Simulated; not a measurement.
# Dielectric response of RbCl (110) films, part 6 of 6

Wanted: ε of rocksalt RbCl (110) by finite fields on slabs, and the band edges against the vacuum where run.

Plane-wave DFT, PBE, built-in PAW (set soft_1); PAW set soft_1 (the session's first sound run).

So far. Step 27 (Band edges against the vacuum, levels PBE): The program warns that the averaged potential varies by 0.32 eV in the slab's middle, which these edges carry as an error. Step 28 (The bulk with HSE06, k-mesh 6×6×6): The gap is 6.30 eV.

## Step 29: Band edges against the vacuum, levels HSE06

This step: plane-wave DFT, PBE, built-in PAW (set soft_1); band edges against the vacuum, bulk levels by HSE06; PAW set soft_1.

System of this step: RbCl (110), 12 units. The cell holds 24 atoms: 12 Rb and 12 Cl. Its edges and angles: a = 4.653 Å, b = 6.580 Å, c = 43.590 Å, α = 90.0°, β = 90.0°, γ = 90.0°. It derives from RbCl (rocksalt RbCl). Vacuum lies along c.

The same line-up with the hybrid's levels.

align.yaml

```yaml
surface:
  bulk: { run: bulk.run, levels_from: { run: bulk-hse.run } }
  slab: { run: end12.run, axis: 3 }
  face: plus
  period: 2.32638
```

Started as:

```console
> dft align-bands align.yaml -- --threads 4 --pin off
```

Numbers of over 12 decimals in the logs are rounded to 6 here.

The program printed:

```text
plus face
ionisation energy 6.959 eV
electron affinity 0.662 eV
  bulk: levels by hse06 on the potential of pbe; from 20.63 to 22.96 Å its average varies by 0.3237 eV and climbs by +0.0000; the bulk's density to 3.33 % (its layers are strained against the bulk's: take a thicker slab or side, or run the bulk at their strain)
  vacuum: slopes by 0.0000 eV/Å; line-up 5.3984 eV
  of the bulk's run: of the levels' run: its band edges are its mesh's, and a band can turn off it. A run with kpoints.band_path: { path: [VBM, CBM], npoints: 1 } finds the zone's; its band edges are of a coarser mesh than the slab's or the interface's, whose density can shift them: a run under levels_from is taken as it is
[...]
```

Run time: 0.08 s. Hardware: 4 threads of Arm Neoverse V1, shared host.

This step gave:

- ionisation energy: 6.959 eV
- electron affinity: 0.6617 eV

Check by hand: ionisation energy less affinity, 6.96 − (0.66) = 6.30 eV, is the bulk gap at this level.

The program warns that the averaged potential varies by 0.32 eV in the slab's middle, which these edges carry as an error.

## Step 30: The same run with other settings

This step: plane-wave DFT, PBE, built-in PAW (set soft_1), but for the change named below.

System of this step: RbCl (110), 5 units. The cell holds 10 atoms: 5 Rb and 5 Cl. Cell: a = 4.653 Å, b = 6.580 Å, c = 27.306 Å, α = 90.0°, β = 90.0°, γ = 90.0°. It derives from RbCl (rocksalt RbCl). Vacuum lies along c.

A run with a changed input: it repeats the earlier run at 0.1 V/Å, 5 units with hamiltonian.dispersion to d3bjatm and scf.mixing.preconditioner to kerker_dos.

input.yaml

```yaml
crystal:
  lattice:
    - [4.65276262, 0.0, 0.0]
    - [0.0, 6.58, 0.0]
    - [0.0, 0.0, 27.3055252404]
  atoms:
    - { symbol: Rb, position: [0.5, 0.5, 0.3284935287] }
    - { symbol: Cl, position: [0.5, 0.0, 0.3269434093] }
    - { symbol: Rb, position: [0.0, 0.0, 0.4103970971] }
    - { symbol: Cl, position: [0.0, 0.5, 0.4108792299] }
    - { symbol: Rb, position: [0.5, 0.5, 0.5000000031] }
    - { symbol: Cl, position: [0.5, 0.0, 0.4999999967] }
    - { symbol: Rb, position: [0.0, 0.0, 0.5896029053] }
    - { symbol: Cl, position: [0.0, 0.5, 0.5891207684] }
    - { symbol: Rb, position: [0.5, 0.5, 0.6715064744] }
    - { symbol: Cl, position: [0.5, 0.0, 0.6730565872] }
kpoints:
  mp_grid: { grid: [6, 4, 1] }
hamiltonian:
  xc: pbe
  dispersion: d3bjatm
  pseudopotentials: { kind: paw, paw: { folder: soft_1 } }
scf:
  occupations: { method: fixed }
  convergence: { dr2_threshold: 1.0e-10 }
  mixing: { preconditioner: kerker_dos }
efield:
  axis: 3
  dipole_correction: true
  ramp_position: 0.97
  ramp_width: 0.06
  amplitude: 0.1
output:
  write_potential: true
  write_density: true
  volumetric_format: npy
```

Started as:

```console
> dft run input.yaml --threads 4 --pin off --max-ram 8192MiB --backend cpu --events-out ev --progress --plain --runs-dir out
```

The program printed:

```text
[...]
Crystal: 10 atoms, lattice volume = 835.964 Å³
Basis set: ecut = 420 eV, 16305 PW (Γ)
Bands: 50, of which v1, the nominal top of the filled ones, is band 40 counted from 1 (39 counted from 0)
Symmetry: 4 space group operations
k-points: 12 of 24
[...]
SCF iter   1: F=—  HF=-21757.273479 eV  |F-HF|=—  |Δ(HF+E_count)|=         —  Δρ=1.81e-2  dr2=8.04e0  ethr=3.10e-3  p=0.205 e·Å  D=4.44e-2 V/Å  ΔV_dip=-1.21 eV  dr2_dipole=3.85e-3  V_vac-E_F(+/−)=10.12/8.83 eV  ⟨swp⟩=6.4  Hψ=2308  notcnv=0  defer=86
[...]
SCF iter  47: F=-21754.403267 eV  HF=-21754.403267 eV  |F-HF|=3.64e-11  |Δ(HF+E_count)|=   7.08e-9  Δρ=7.67e-9  dr2=1.02e-12  ethr=1.00e-12  p=0.120 e·Å  D=2.60e-2 V/Å  ΔV_dip=-0.71 eV  dr2_dipole=7.83e-15  V_vac-E_F(+/−)=6.28/4.49 eV  ⟨swp⟩=5.0  Hψ=1698  notcnv=0
SCF 1 converged in 47 iterations: F = -21754.403267 eV  dr2 = 1.02e-12
[...]
SCF converged after 47 iterations
[...]
an eigenvalue changed by more than its tolerance at an iteration that met the thresholds in force, so the SCF went on 2 times, its first undamped step at iteration 46: the last check found none over its tolerance
Free energy (F): -21754.403267 eV
[...]
Internal energy: -21754.403267 eV  (E = F + TS)
E sigma→0 (E₀):  -21754.403267 eV
Fermi energy:    -2.362117 eV
Dipole field:    D = 0.025966 V/Å  (p = 0.119960 e·Å, saw-weighted, corrected)
Work function:   not extracted (applied field tilts the vacuum); planar V_es + V_field profile in the machine report
[...]
--- Band table (eV; the first three rows and the last of 12) ---
  k-point 0: bands = [... 36 lower, -2.7588, -2.5785, -2.5716, -2.3621, 1.4305, 1.9572, 2.5453, 2.9380, ... 6 higher]
  k-point 1: bands = [... 36 lower, -2.7694, -2.7621, -2.5741, -2.3726, 1.6925, 2.2421, 2.8021, 3.1450, ... 6 higher]
  k-point 2: bands = [... 36 lower, -2.9259, -2.7798, -2.5798, -2.3829, 2.0472, 2.6196, 2.9514, 3.3685, ... 6 higher]
  k-point 11: bands = [... 36 lower, -2.9367, -2.8752, -2.6796, -2.5280, 3.2986, 3.8188, 3.8558, 4.2244, ... 6 higher]
```

Wall time 43 s (4 threads); peak memory 1.3 GiB.

This step gave:

- gap on the k-mesh: 3.793 eV
- dipole along the normal: 0.1200 e·Å

```
                     quantity  this run  earlier run  difference
dipole along the normal (e·Å)    0.1200       0.1200     -1.2e-6
       gap on the k-mesh (eV)     3.793        3.793      8.3e-6
```

Nothing in the table moves by 0.01 in its unit (for the dipole 0.5 % and 5e-5 e·Å). The run took 47 SCF cycles against 11.

## Step 31: Varying the input

This step: plane-wave DFT, PBE, built-in PAW (set soft_1).

Another changed input: it repeats the earlier run at 0.1 V/Å, 5 units with kpoints.mp_grid.grid from [6, 4, 1] to [3, 2, 1], scf.convergence.dr2_threshold from 1e-10 to 1e-08, scf.mixing.algorithm to msr1, scf.mixing.beta to 0.5 and scf.mixing.ndim to 2.

Changes to input.yaml since step 30:

```diff
@@ -17,6 +17,5 @@
 kpoints:
-  mp_grid: { grid: [6, 4, 1] }
+  mp_grid: { grid: [3, 2, 1] }
 hamiltonian:
   xc: pbe
-  dispersion: d3bjatm
   pseudopotentials: { kind: paw, paw: { folder: soft_1 } }
@@ -24,4 +23,4 @@
   occupations: { method: fixed }
-  convergence: { dr2_threshold: 1.0e-10 }
-  mixing: { preconditioner: kerker_dos }
+  convergence: { dr2_threshold: 1.0e-08 }
+  mixing: { algorithm: msr1, beta: 0.5, ndim: 2 }
 efield:
```

The program printed:

```text
[...]
Crystal: 10 atoms, lattice volume = 835.964 Å³
Basis set: ecut = 420 eV, 16305 PW (Γ)
Bands: 50, of which v1, the nominal top of the filled ones, is band 40 counted from 1 (39 counted from 0)
Symmetry: 4 space group operations
k-points: 4 of 6
[...]
SCF iter   1: F=—  HF=-21755.902788 eV  |F-HF|=—  |Δ(HF+E_count)|=         —  Δρ=1.81e-2  dr2=8.05e0  ethr=3.10e-3  p=0.205 e·Å  D=4.44e-2 V/Å  ΔV_dip=-1.21 eV  dr2_dipole=3.81e-3  V_vac-E_F(+/−)=10.12/8.83 eV  ⟨swp⟩=6.0  Hψ=698  notcnv=0  defer=29
[...]
SCF iter  11: F=-21753.021153 eV  HF=-21753.021153 eV  |F-HF|=6.55e-10  |Δ(HF+E_count)|=   2.04e-8  Δρ=4.41e-7  dr2=2.46e-9  ethr=1.25e-11  p=0.120 e·Å  D=2.60e-2 V/Å  ΔV_dip=-0.71 eV  dr2_dipole=2.08e-14  V_vac-E_F(+/−)=6.27/4.48 eV  ⟨swp⟩=3.0  Hψ=425  notcnv=0
SCF 1 converged in 11 iterations: F = -21753.021153 eV  dr2 = 2.46e-9
[...]
SCF converged after 11 iterations
Free energy (F): -21753.021153 eV
[...]
Internal energy: -21753.021153 eV  (E = F + TS)
E sigma→0 (E₀):  -21753.021153 eV
Fermi energy:    -2.356193 eV
Dipole field:    D = 0.025974 V/Å  (p = 0.119996 e·Å, saw-weighted, corrected)
Work function:   not extracted (applied field tilts the vacuum); planar V_es + V_field profile in the machine report
[...]
--- Band table (eV) ---
  k-point 0: bands = [... 36 lower, -2.7527, -2.5723, -2.5662, -2.3562, 1.4310, 1.9576, 2.5458, 2.9385, ... 6 higher]
  k-point 1: bands = [... 36 lower, -2.9200, -2.7738, -2.5743, -2.3770, 2.0474, 2.6196, 2.9520, 3.3688, ... 6 higher]
  k-point 2: bands = [... 36 lower, -2.9037, -2.5965, -2.5501, -2.5079, 2.3559, 2.9791, 3.4203, 3.4638, ... 6 higher]
  k-point 3: bands = [... 36 lower, -2.9225, -2.8798, -2.6180, -2.5260, 2.7672, 3.3710, 3.7081, 4.0697, ... 6 higher]
```

Run time: 7.2 s. Hardware: 4 threads; peak memory 0.93 GiB.

```
                     quantity  this run  earlier run  difference
dipole along the normal (e·Å)    0.1200       0.1200      3.4e-5
       gap on the k-mesh (eV)     3.787        3.793     -0.0054
```

Nothing in the table moves by 0.01 in its unit (for the dipole 0.5 % and 5e-5 e·Å).

The change did no harm here.

## Step 32: What came out

```json
{
  "electronic ε from the thickness series": "2.31",
  "static ε from the thickness series": "5.34",
  "local electronic ε, middle of 12 units": "2.31",
  "ionisation energy, levels by PBE": "5.98 eV",
  "electron affinity, levels by PBE": "0.973 eV",
  "ionisation energy, levels by HSE06": "6.96 eV",
  "electron affinity, levels by HSE06": "0.662 eV"
}
```

In words: The films give an electronic ε of 2.31 and a static ε of 5.34. The slope of the series and the field inside the thickest film give 2.31 and 2.31, in agreement. Ions raise ε from 2.31 to 5.34. The static value rests on two thicknesses alone. HSE06 levels deepen the valence edge by 0.98 eV on the same PBE surface dipole. The alignment warns that the averaged potential still varies by 0.32 eV in the slab's middle, which the band edges carry as an error. The in-plane lattice constants are held at typed bulk values. Semilocal functionals tend to overestimate the electronic ε a little.

[Logs are printed without paths, hosts, clocks, repeated set-up lines and the standing remarks that a program may print on its own settings, such as how far it seeks lower states.]

[Hosts, paths, dates, database ids (printed as entryN), source tags and the programs' standing remarks are cut or masked in the printed files.]

[Maps of the electrostatic potential energy from the program leave out the sawtooth potential of an applied field or a dipole correction, so their vacuum need not be flat; planar profiles and work functions include it.]
